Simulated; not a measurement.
# Al(100) / 2 layers Ag(100) / Al(100): conductance against the length of the lead, part 2 of 2

Wanted: the least effort in the length of the lead that serves for the transmission of Al(100) / 2 layers Ag(100) / Al(100).

unnamed code; plane-wave DFT, PBE, PAW files; ballistic transport by layer matching (Landauer), zero bias.

So far, junction conductance per cell (G₀): step 3 (rung 3) 0.434. Also lead conductance per cell (G₀): step 3 1.53.

**4. Rung 4 (continued)**

Per spin. Table of transmission, zone mean by energy, zero at the Fermi level:

```
energy (eV)  transmission, zone mean
     -0.270                    0.458
     -0.234                    0.460
     -0.198                    0.482
     -0.162                    0.473
     -0.126                    0.433
     -0.090                    0.430
     -0.054                    0.418
     -0.018                    0.421
      0.018                    0.436
      0.054                    0.464
      0.090                    0.451
      0.126                    0.456
      0.162                    0.476
      0.198                    0.486
      0.234                    0.495
      0.270                    0.501
```

The conductance of the junction is 4.1e14 S/m², 0.36 % under the 4.1e14 S/m² of the last finished run, within the error estimates, leads' steps apart, of 20 and 20 %.

**5. Rung 5**

This rung of a ladder sets the length of the lead to 16 layers.

System of this step: Al(100) / 2 layers Ag(100) / Al(100). The cell holds 18 atoms: 16 Al and 2 Ag. Cell: a = 2.862 Å, b = 2.862 Å, c = 36.548 Å, α = 90.0°, β = 90.0°, γ = 90.0°. It derives from Al and Ag. Regions: lead, 16 atoms (16 Al); films, 2 atoms (2 Ag). The structure is stacked along c, and the current runs across the ab planes.

input.yaml reads:

```yaml
crystal:
  lattice:
    - [2.862347037, 0.0, 0.0]
    - [0.0, 2.862347037, 0.0]
    - [0.0, 0.0, 36.5475065698]
  atoms:
    - { symbol: Al, position: [0.0, 0.0, 0.0276897823] }
    - { symbol: Al, position: [0.5, 0.5, 0.0830693469] }
    - { symbol: Al, position: [0.0, 0.0, 0.1384489114] }
    - { symbol: Al, position: [0.5, 0.5, 0.193828476] }
    - { symbol: Al, position: [0.0, 0.0, 0.2492080406] }
    - { symbol: Al, position: [0.5, 0.5, 0.3045876051] }
    - { symbol: Al, position: [0.0, 0.0, 0.3599671697] }
    - { symbol: Al, position: [0.5, 0.5, 0.4153467343] }
    - { symbol: Ag, position: [0.0, 0.0, 0.4715182583] }
    - { symbol: Ag, position: [0.5, 0.5, 0.5284817417] }
    - { symbol: Al, position: [0.0, 0.0, 0.5846532657] }
    - { symbol: Al, position: [0.5, 0.5, 0.6400328303] }
    - { symbol: Al, position: [0.0, 0.0, 0.6954123949] }
    - { symbol: Al, position: [0.5, 0.5, 0.7507919594] }
    - { symbol: Al, position: [0.0, 0.0, 0.806171524] }
    - { symbol: Al, position: [0.5, 0.5, 0.8615510886] }
    - { symbol: Al, position: [0.0, 0.0, 0.9169306531] }
    - { symbol: Al, position: [0.5, 0.5, 0.9723102177] }
kpoints:
  mp_grid: { grid: [11, 11, 1] }
hamiltonian:
  xc: pbe
scf:
  occupations: { method: fermi_dirac, width: 0.1 }
output:
  transmission:
    leads: [[0, 1]]
    kmesh: [16, 16]
    e_range: [-0.27, 0.27]
    de: 0.036
```

Command:

```console
$ dft run input.yaml --threads 4 --pin off --max-ram 8192MiB --backend cpu --events-out ev --progress --plain --runs-dir out
```

Numbers of over 12 decimals in the logs are rounded to 6 here.

Output:

```text
[...]
Crystal: 18 atoms, lattice volume = 299.435 Å³
Basis set: ecut = 420 eV, 5847 PW (Γ)
Bands: 61, of which v1, the nominal top of the filled ones, is band 43 counted from 1 (42 counted from 0)
Symmetry: 16 space group operations
[...]
k-points: 21 of 121
[...]
--- Transmission ---
  basis      : 69 plane waves across, 46 finite elements along
  points     : 45, standing for a mesh of 16 x 16
[...]
filled         : 14.2 meV under the level at which it is neutral
    channels       : 1.535156e0 a spin
[...]
slowest decay  : 0.0297 /Å at (0.5000, 0.4375)
  junction   : crystal 0 to crystal 0, 0.70 to 35.22 Å
    transmission   : 4.436964e-1 a spin
[...]
resistance     : 1.7474e-3 Ω µm² beyond half of each lead's own
[key lines of the parts left out:]
SCF converged after 8 iterations
Free energy (F): -23781.418349 eV
Fermi energy:    9.034662 eV
```

Elapsed: 15 s, on 4 threads of Intel Xeon 6975P-C (Granite Rapids), shared host; peak memory 0.94 GiB.

Numbers from this step:

```
free energy                                                                : -23781.4183 eV
energy at zero smearing                                                    : -23781.3081 eV
Fermi energy                                                               : 9.035 eV
step of the lead's potential                                               : 3.5 meV
estimated errors of the lead's conductance                                 : 0, 12, 0.2 % (band edges, k-mesh, distance from neutral)
lead conductance per cell                                                  : 1.526 G₀
conductance of the junction                                                : 4.10e14 S/m²
junction conductance per cell                                              : 0.4333 G₀
estimated errors of the junction's conductance                             : 0.2, 0, 20, 1.6, 1.2 % (energy step, band edges, k-mesh, leads' steps, distance from neutral)
area resistance that the stack adds (contact term taken off, spin by spin) : 1.747 fΩ m²
```

The conductance of the junction is 4.1e14 S/m², 0.25 % over the 4.1e14 S/m² of the last finished run, within the error estimates, leads' steps apart, of 20 and 20 %.

**6. The ladder**

Times are for 4 threads of Intel Xeon 6975P-C (Granite Rapids), shared host. Results by setting:

```
no.  rung (layers)  conductance of the junction (S/m²)  area resistance that the stack adds (contact term taken off, spin by spin) (fΩ m²)   time  memory (GiB)
  1              8                             4.10e14                                                                               1.745  9.9 s          0.65
  2             12                             4.09e14                                                                               1.753   12 s          0.72
  3             16                             4.10e14                                                                               1.747   15 s          0.94
```

The runs together. Table of transmission, zone mean by energy, zero at the Fermi level:

```
energy (eV)      8     12     16
     -0.270  0.461  0.458  0.455
     -0.234  0.467  0.460  0.461
     -0.198  0.471  0.482  0.480
     -0.162  0.469  0.473  0.473
     -0.126  0.431  0.433  0.433
     -0.090  0.429  0.430  0.429
     -0.054  0.416  0.418  0.416
     -0.018  0.420  0.421  0.416
      0.018  0.441  0.436  0.444
      0.054  0.461  0.464  0.464
      0.090  0.448  0.451  0.450
      0.126  0.462  0.456  0.467
      0.162  0.478  0.476  0.477
      0.198  0.487  0.486  0.487
      0.234  0.496  0.495  0.495
      0.270  0.502  0.501  0.501
```

**7. Outcome**

```json
{
  "conductance, length of the lead 8": "0.4102×10¹⁵ S/m²",
  "conductance, length of the lead 12": "0.4087×10¹⁵ S/m²",
  "conductance, length of the lead 16": "0.4098×10¹⁵ S/m²"
}
```

Over the ladder the conductance spans 1.3 %. Distance from the last rung (16, 15 s): 6: 1.1 % in 8.6 s; 8: 0.11 % in 9.9 s; 12: 0.25 % in 12 s. From 6 on, every rung lies within 2 % of the last, at 57 % of its time. That rung is coarser than advised, so other results of it aren't to be trusted. The area resistance, a difference of two terms and so more sensitive, spans 1.75 to 1.75 fΩ m² over the rungs at advised settings. The last rung is a reference, not a proven limit, and errors from the settings that all rungs share don't show in this ladder. Among the rungs at advised settings, a lead's potential steps by up to 36 meV from period to period, which the log calls too much, so longer leads could move the result. Among the rungs at advised settings, the program's error estimate for the conductance, leads' steps apart, is near 20 %. Ag(100) is compressed by 0.94 % in plane to fit Al(100), at its own atomic volume.

[Logs are printed without paths, hosts, clocks, repeated set-up lines and the standing remarks that a program may print on its own settings, such as how far it seeks lower states.]

[Hosts, paths, dates, database ids (printed as entryN), source tags and the programs' standing remarks are cut or masked in the printed files.]
